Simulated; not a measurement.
# Simulated STM of Au(533), part 3 of 4

Aim: Tersoff-Hamann images and vacuum spectra of Au(533).

Plane-wave DFT, PBE, built-in PAW (the session's first sound run).

So far, work function, upper face (eV): step 2 (relaxing the slab) 5.21; step 3 (images and spectra) 5.20.

### 4. Another functional: hamiltonian.xc = "lda"

This step: plane-wave DFT, LDA, built-in PAW; Tersoff-Hamann images, but for the change named below.

The geometry is kept and the functional is LDA; other changes against the main runs: but for the change named below files.

input.yaml reads:

```yaml
crystal:
  lattice:
    - [2.88499567, -8.0e-10, 0.0]
    - [-1.4424978325, 9.4590908704, 0.0]
    - [0.0, 0.0, 23.2219416696]
  atoms:
    - { symbol: Au, position: [0.11627907, 0.23255814, 0.3660331303] }
    - { symbol: Au, position: [0.488372095, 0.97674419, 0.3928265042] }
    - { symbol: Au, position: [0.860465115, 0.72093023, 0.4196198782] }
    - { symbol: Au, position: [0.2361193704, 0.4706647009, 0.4356491761] }
    - { symbol: Au, position: [0.6141696605, 0.2270448739, 0.4774457221] }
    - { symbol: Au, position: [0.9784254639, 0.956045017, 0.5043890223] }
    - { symbol: Au, position: [0.3414921019, 0.6817449869, 0.5278134664] }
    - { symbol: Au, position: [0.7203923416, 0.4401212739, 0.5724487754] }
    - { symbol: Au, position: [0.0961996854, 0.1898503525, 0.5890901583] }
    - { symbol: Au, position: [0.4745964606, 0.9465512967, 0.6178728916] }
    - { symbol: Au, position: [0.8493697408, 0.6960732594, 0.6347965742] }
kpoints:
  mp_grid: { grid: [22, 8, 1] }
hamiltonian:
  xc: lda
scf:
  occupations: { method: fermi_dirac, width: 0.05 }
  convergence: { dr2_threshold: 1.0e-09 }
  n_extra_bands: 23
efield:
  axis: 3
  dipole_correction: true
  ramp_position: 0.97
  ramp_width: 0.06
output:
  band_densities: [{ e_range: [-0.4, 0] }, { e_range: [0, 0.4] }]
  write_potential: true
  write_density: true
  volumetric_format: npy
```

The run is started by

```sh
$ dft run input.yaml --threads 4 --pin off --max-ram 12288MiB --backend cpu --events-out ev --progress --plain --runs-dir out
```

Numbers of over 12 decimals in the logs are rounded to 6 here.

The program printed:

```text
[...]
Crystal: 11 atoms, lattice volume = 633.714 Å³
Basis set: ecut = 420 eV, 12355 PW (Γ)
Bands: 128, of which v1, the nominal top of the filled ones, is band 105 counted from 1 (104 counted from 0)
Symmetry: 1 space group operations
[...]
k-points: 90 of 176 (time reversal used)
[...]
SCF iter   1: F=—  HF=-141509.658022 eV  |F-HF|=—  |Δ(HF+E_count)|=         —  Δρ=4.82e-3  dr2=2.09e-1  ethr=1.77e-3  p=-0.000 e·Å  D=-4.84e-5 V/Å  ΔV_dip=0.00 eV  dr2_dipole=7.33e-5  V_vac-E_F(+/−)=5.25/5.25 eV  ⟨swp⟩=7.7  Hψ=50524  notcnv=0  defer=819
[...]
SCF iter  10: F=-141509.630326 eV  HF=-141509.630326 eV  |F-HF|=3.49e-10  |Δ(HF+E_count)|=   4.28e-9  Δρ=1.29e-7  dr2=1.40e-10  ethr=1.00e-12  p=-0.003 e·Å  D=-9.56e-4 V/Å  ΔV_dip=0.02 eV  dr2_dipole=1.64e-12  V_vac-E_F(+/−)=5.62/5.59 eV  ⟨swp⟩=17.4  Hψ=46315  notcnv=0
SCF 1 converged in 10 iterations: F = -141509.630326 eV  dr2 = 1.40e-10
[...]
SCF converged after 10 iterations
Free energy (F): -141509.630326 eV
[...]
Internal energy: -141509.601477 eV  (E = F + TS)
E sigma→0 (E₀):  -141509.615902 eV
Entropy (-TS):   -0.028849 eV (-2.623 meV/atom)
Fermi energy:    1.943659 eV
Dipole field:    D = -0.000955 V/Å  (p = -0.003344 e·Å, saw-weighted, corrected)
Work function:   Φ+ = 5.6171 eV   Φ− = 5.5949 eV
[...]
--- Band table (eV; the first three rows and the last of 90) ---
  k-point 0: bands = [... 101 lower, 0.2106, 0.2770, 0.4994, 0.6001, 0.8593, 1.6555, 2.5014, 2.9224, ... 19 higher]
  k-point 1: bands = [... 101 lower, 0.2115, 0.2643, 0.5202, 0.6201, 0.9175, 1.5633, 2.4394, 2.6366, ... 19 higher]
  k-point 2: bands = [... 101 lower, 0.2520, 0.3691, 0.5631, 0.6648, 1.0823, 1.3605, 1.9127, 2.5711, ... 19 higher]
  k-point 89: bands = [... 101 lower, 2.3445, 2.8200, 3.1191, 3.1882, 3.2611, 4.1902, 4.3713, 4.5174, ... 19 higher]
--- Band densities, each state counted as filled ---
  window                                       electrons  max residual (eV)  cut levels
  e_range: [-0.4, 0]                            1.318182             4.3e-6           0
  e_range: [0, 0.4]                             1.556818             1.5e-5           0
```

The job ended after 5 min (4 threads of Arm Neoverse V2, shared host; peak memory 6.8 GiB; 20 min of CPU time).

This step gave:

- energy at zero smearing: -141509.6159 eV
- work function, upper face: 5.617 eV
- work function, lower face: 5.595 eV
- dipole along the normal: -0.003344 e·Å
- decay constant at -0.4 V: 1.286 Å⁻¹
- decay constant at +0.4 V: 1.298 Å⁻¹
- step between the vacuum levels: 0.02217 eV

Tip height over the top atom over a1 and a2. Constant current at the density 4.053e-05 e/Å^3, sample bias -0.4 V.

Ten even steps from '0' (2.07 Å) to '9' (3.42 Å):
```
55555666666666655555
66677777777777777666
88888888888888888888
88888888888888888888
99999999999999999999
99999999999999999999
99999999999999999999
99999999999999999999
88888888888888888888
77766666677777777777
55555445555555555555
22222222222333333332
00000000000011111100
00000000000000000000
00000000000000000000
00000000000000000000
11111111110000001111
11111111111111111111
22222222222222222222
33333333333333333333
44444444444444444444
55555555555555555555
```
Columns: a1 from 0 to 0.95; rows upwards: a2 from 0 to 0.984.

Tip height over the top atom over a1 and a2. Constant current at the density 3.154e-05 e/Å^3, sample bias +0.4 V.

Values in Å, 12 rows by 16 columns, each cell a mean:
```
2.92 2.92 2.93 2.93 2.94 2.95 2.96 2.96 2.96 2.96 2.96 2.95 2.94 2.93 2.92 2.92
3.16 3.16 3.16 3.15 3.15 3.15 3.15 3.15 3.15 3.16 3.16 3.16 3.16 3.16 3.16 3.16
3.34 3.33 3.32 3.32 3.31 3.31 3.30 3.30 3.31 3.31 3.32 3.33 3.34 3.34 3.34 3.34
3.38 3.38 3.37 3.36 3.35 3.34 3.34 3.35 3.36 3.37 3.37 3.38 3.39 3.39 3.39 3.39
3.26 3.25 3.24 3.23 3.23 3.22 3.23 3.23 3.24 3.25 3.26 3.27 3.28 3.28 3.27 3.27
2.94 2.93 2.92 2.91 2.90 2.91 2.91 2.92 2.93 2.94 2.95 2.96 2.96 2.96 2.95 2.95
2.40 2.40 2.39 2.39 2.39 2.39 2.39 2.40 2.41 2.42 2.42 2.43 2.43 2.43 2.42 2.41
2.15 2.15 2.15 2.15 2.15 2.15 2.15 2.14 2.14 2.14 2.14 2.14 2.14 2.15 2.15 2.15
2.24 2.25 2.25 2.25 2.24 2.24 2.23 2.22 2.21 2.21 2.20 2.21 2.21 2.22 2.23 2.24
2.38 2.39 2.39 2.39 2.38 2.38 2.37 2.37 2.36 2.36 2.36 2.36 2.36 2.37 2.37 2.38
2.54 2.54 2.54 2.55 2.56 2.56 2.57 2.57 2.58 2.58 2.58 2.57 2.56 2.56 2.55 2.55
2.76 2.76 2.77 2.78 2.79 2.80 2.81 2.82 2.82 2.82 2.81 2.81 2.79 2.78 2.77 2.76
```
Columns: a1 from 0 to 0.95; rows upwards: a2 from 0 to 0.984.

The work function comes to 5.62 eV, +0.41 eV from the first level.

### 5. Another functional: hamiltonian.xc = "rpbe"

This step: plane-wave DFT, RPBE, built-in PAW; Tersoff-Hamann images, but for the change named below.

The geometry is kept and the functional is RPBE; other changes against the main runs: but for the change named below files.

Edit input.yaml of step 4 so:

```diff
@@ -20,3 +20,3 @@
 hamiltonian:
-  xc: lda
+  xc: rpbe
 scf:
```

The program printed:

```text
[...]
Crystal: 11 atoms, lattice volume = 633.714 Å³
Basis set: ecut = 420 eV, 12355 PW (Γ)
Bands: 128, of which v1, the nominal top of the filled ones, is band 105 counted from 1 (104 counted from 0)
Symmetry: 1 space group operations
[...]
k-points: 90 of 176 (time reversal used)
[...]
SCF iter   1: F=—  HF=-144796.373996 eV  |F-HF|=—  |Δ(HF+E_count)|=         —  Δρ=2.67e-3  dr2=1.23e-1  ethr=1.77e-3  p=-0.000 e·Å  D=-4.84e-5 V/Å  ΔV_dip=0.00 eV  dr2_dipole=1.31e-4  V_vac-E_F(+/−)=4.78/4.78 eV  ⟨swp⟩=7.1  Hψ=47912  notcnv=0  defer=727
[...]
SCF iter  10: F=-144796.387158 eV  HF=-144796.387158 eV  |F-HF|=2.91e-10  |Δ(HF+E_count)|=   1.83e-9  Δρ=1.55e-7  dr2=2.53e-10  ethr=1.00e-12  p=-0.003 e·Å  D=-8.83e-4 V/Å  ΔV_dip=0.02 eV  dr2_dipole=5.75e-16  V_vac-E_F(+/−)=5.03/5.01 eV  ⟨swp⟩=16.4  Hψ=48451  notcnv=0
SCF 1 converged in 10 iterations: F = -144796.387158 eV  dr2 = 2.53e-10
[...]
SCF converged after 10 iterations
Free energy (F): -144796.387158 eV
[...]
Internal energy: -144796.358785 eV  (E = F + TS)
E sigma→0 (E₀):  -144796.372971 eV
Entropy (-TS):   -0.028373 eV (-2.579 meV/atom)
Fermi energy:    2.520273 eV
Dipole field:    D = -0.000883 V/Å  (p = -0.003092 e·Å, saw-weighted, corrected)
Work function:   Φ+ = 5.0279 eV   Φ− = 5.0074 eV
[...]
--- Band table (eV; the first three rows and the last of 90) ---
  k-point 0: bands = [... 101 lower, 0.6912, 0.7604, 0.9915, 1.0964, 1.4177, 2.2368, 3.1038, 3.5234, ... 19 higher]
  k-point 1: bands = [... 101 lower, 0.7219, 0.7469, 1.0120, 1.1163, 1.4788, 2.1431, 3.0436, 3.2318, ... 19 higher]
  k-point 2: bands = [... 101 lower, 0.7323, 0.9180, 1.0546, 1.1602, 1.6478, 1.9380, 2.5094, 3.1662, ... 19 higher]
  k-point 89: bands = [... 101 lower, 2.9261, 3.4086, 3.7130, 3.7818, 3.8653, 4.8042, 4.9783, 5.1307, ... 19 higher]
--- Band densities, each state counted as filled ---
  window                                       electrons  max residual (eV)  cut levels
  e_range: [-0.4, 0]                            1.204545             4.3e-6           0
  e_range: [0, 0.4]                             1.579545             2.6e-5           0
```

Run time: 5 min. Hardware: 4 threads; peak memory 6.8 GiB.

This step gave:

| Quantity | Value |
| --- | --- |
| energy at zero smearing | -144796.3730 eV |
| work function, upper face | 5.028 eV |
| work function, lower face | 5.007 eV |
| dipole along the normal | -0.003092 e·Å |
| decay constant at -0.4 V | 1.206 Å⁻¹ |
| decay constant at +0.4 V | 1.218 Å⁻¹ |
| step between the vacuum levels | 0.02051 eV |

Tip height over the top atom over a1 and a2. Constant current at the density 5.224e-05 e/Å^3, sample bias -0.4 V.

Ten even steps from '_' (2.05 Å) to '@' (3.44 Å):
```
++++++++++++++**************++++++++++++
**********##################************
########################################
%%%%%%%%%%%%%%%%%%%%%%%%%%%%%%%%%%%%%%%%
@@@@@@@@@@@@@@@@@@@@@@@@@@@@@@@@@@@@@@@@
@@@@@@@@@@@@@@@@@@@@@@@@@@@@@@@@@@@@@@@@
@@@@@@@@@@@@@@@@@@@@@@@@@@@@@@@@@@@@@@@@
@@@@@@@@@@@@@@@@@@@@@@@@@@@@@@@@@@@@@@@@
%%%%%%%%%%%%%%%%%%%%%%%%%%%%%%%%%%%%%%%%
########################################
++++++++++++++++++++++++++++++++++++++++
--::::::::::::::::::--------------------
______________________................__
________________________________________
________________________________________
________________________________________
....................____________........
........................................
::::::::::::::::::::::::::::::::::::::::
::::::::----------------------------::::
========================================
++++++++++++++++++++++++++++++++++++++++
```
Columns: a1 from 0 to 0.95; rows upwards: a2 from 0 to 0.984.

Tip height over the top atom over a1 and a2. Constant current at the density 4.071e-05 e/Å^3, sample bias +0.4 V.

Ten even steps from '0' (2.10 Å) to '9' (3.43 Å):
```
55555556666666555555
66666666666666666666
77777777777777777777
88888888888888888888
99999999999999999999
99999999999999999999
99999999999999999999
99999999999999999999
88888888888888888888
77777777777777777777
55555555555555555555
33332233333333333333
00000000011111111111
00000000000000000000
00000000000000000000
00000000000000000000
11111111111111111111
22222221111111111122
22222222222222222222
33333333333333333333
44444444444444444444
55555555555555555555
```
Columns: a1 from 0 to 0.95; rows upwards: a2 from 0 to 0.984.

The work function comes to 5.03 eV, -0.17 eV from the first level.

### 6. The same run with other settings

This step: plane-wave DFT, PBE, built-in PAW; Tersoff-Hamann images.

A run with a changed input: it repeats the earlier run that gave the images with kpoints.mp_grid.grid from [22, 8, 1] to [5, 2, 1]; its output block differs too.

Edit input.yaml of step 5 so:

```diff
@@ -18,5 +18,5 @@
 kpoints:
-  mp_grid: { grid: [22, 8, 1] }
+  mp_grid: { grid: [5, 2, 1] }
 hamiltonian:
-  xc: rpbe
+  xc: pbe
 scf:
```

The program printed:

```text
[...]
Crystal: 11 atoms, lattice volume = 633.714 Å³
Basis set: ecut = 420 eV, 12355 PW (Γ)
Bands: 128, of which v1, the nominal top of the filled ones, is band 105 counted from 1 (104 counted from 0)
Symmetry: 1 space group operations
[...]
k-points: 6 of 10 (time reversal used)
[...]
SCF iter   1: F=—  HF=-144639.988948 eV  |F-HF|=—  |Δ(HF+E_count)|=         —  Δρ=2.93e-3  dr2=1.52e-1  ethr=1.77e-3  p=-0.000 e·Å  D=-4.84e-5 V/Å  ΔV_dip=0.00 eV  dr2_dipole=3.33e-4  V_vac-E_F(+/−)=5.10/5.09 eV  ⟨swp⟩=7.2  Hψ=3198  notcnv=0  defer=38
[...]
SCF iter  12: F=-144639.997514 eV  HF=-144639.997514 eV  |F-HF|=6.11e-10  |Δ(HF+E_count)|=  9.02e-10  Δρ=1.68e-7  dr2=8.46e-10  ethr=1.00e-12  p=-0.004 e·Å  D=-1.28e-3 V/Å  ΔV_dip=0.03 eV  dr2_dipole=2.57e-10  V_vac-E_F(+/−)=5.34/5.31 eV  ⟨swp⟩=15.0  Hψ=2933  notcnv=0
SCF 1 converged in 12 iterations: F = -144639.997514 eV  dr2 = 8.46e-10
[...]
SCF converged after 12 iterations
Free energy (F): -144639.997514 eV
[...]
Internal energy: -144639.947279 eV  (E = F + TS)
E sigma→0 (E₀):  -144639.972397 eV
Entropy (-TS):   -0.050235 eV (-4.567 meV/atom)
Fermi energy:    2.198212 eV
Dipole field:    D = -0.001295 V/Å  (p = -0.004537 e·Å, saw-weighted, corrected)
Work function:   Φ+ = 5.3414 eV   Φ− = 5.3113 eV
[...]
--- Band table (eV; the first three rows and the last of 6) ---
  k-point 0: bands = [... 101 lower, 0.6361, 0.6844, 0.9323, 1.0449, 1.2867, 2.1103, 2.9673, 3.3868, ... 19 higher]
  k-point 1: bands = [... 101 lower, 0.8525, 0.9461, 1.0487, 1.1638, 1.1906, 1.4479, 2.3623, 2.6784, ... 19 higher]
  k-point 2: bands = [... 101 lower, 0.7890, 1.0066, 1.0578, 1.6942, 2.1873, 2.9878, 4.0255, 4.8621, ... 19 higher]
  k-point 5: bands = [... 101 lower, 1.7247, 1.9599, 3.4314, 3.8619, 4.5080, 4.5988, 4.8070, 5.6442, ... 19 higher]
--- Band densities, each state counted as filled ---
  window                                       electrons  max residual (eV)  cut levels
  e_range: [-0.4, 0]                            1.800000             2.5e-6           0
  e_range: [0, 0.4]                             1.000000             1.1e-5           0
```

Run time: 19 s. Hardware: 4 threads; peak memory 1.8 GiB; 74 s of CPU time.

| quantity | this run | earlier run | difference |
| --- | --- | --- | --- |
| work function, upper face (eV) | 5.341 | 5.203 | 0.14 |
| work function, lower face (eV) | 5.311 | 5.182 | 0.13 |
| dipole along the normal (e·Å) | -0.004537 | -0.003099 | -0.0014 |
| decay constant at -0.4 V (Å⁻¹) | 1.238 | 1.232 | 0.0054 |
| corrugation at -0.4 V, setpoint from 3 Å (Å) | 1.502 | 1.376 | 0.13 |
| decay constant at +0.4 V (Å⁻¹) | 1.237 | 1.242 | -0.0052 |
| corrugation at +0.4 V, setpoint from 3 Å (Å) | 1.675 | 1.323 | 0.35 |

What moves beyond 0.01 in its unit (for the dipole 0.5 % and 5e-5 e·Å, for corrugations under 0.1 Å a tenth of their size): corrugation at +0.4 V, setpoint from 3 Å (+0.352 Å), dipole along the normal (-0.00144 e·Å), work function, upper face (+0.139 eV), work function, lower face (+0.129 eV) and corrugation at -0.4 V, setpoint from 3 Å (+0.126 Å).

The change shows in the results, which are not taken further.

[end of part 3 of 4]

[Logs are printed without paths, hosts, clocks, repeated set-up lines and the standing remarks that a program may print on its own settings, such as how far it seeks lower states.]

[Hosts, paths, dates, database ids (printed as entryN), source tags and the programs' standing remarks are cut or masked in the printed files.]
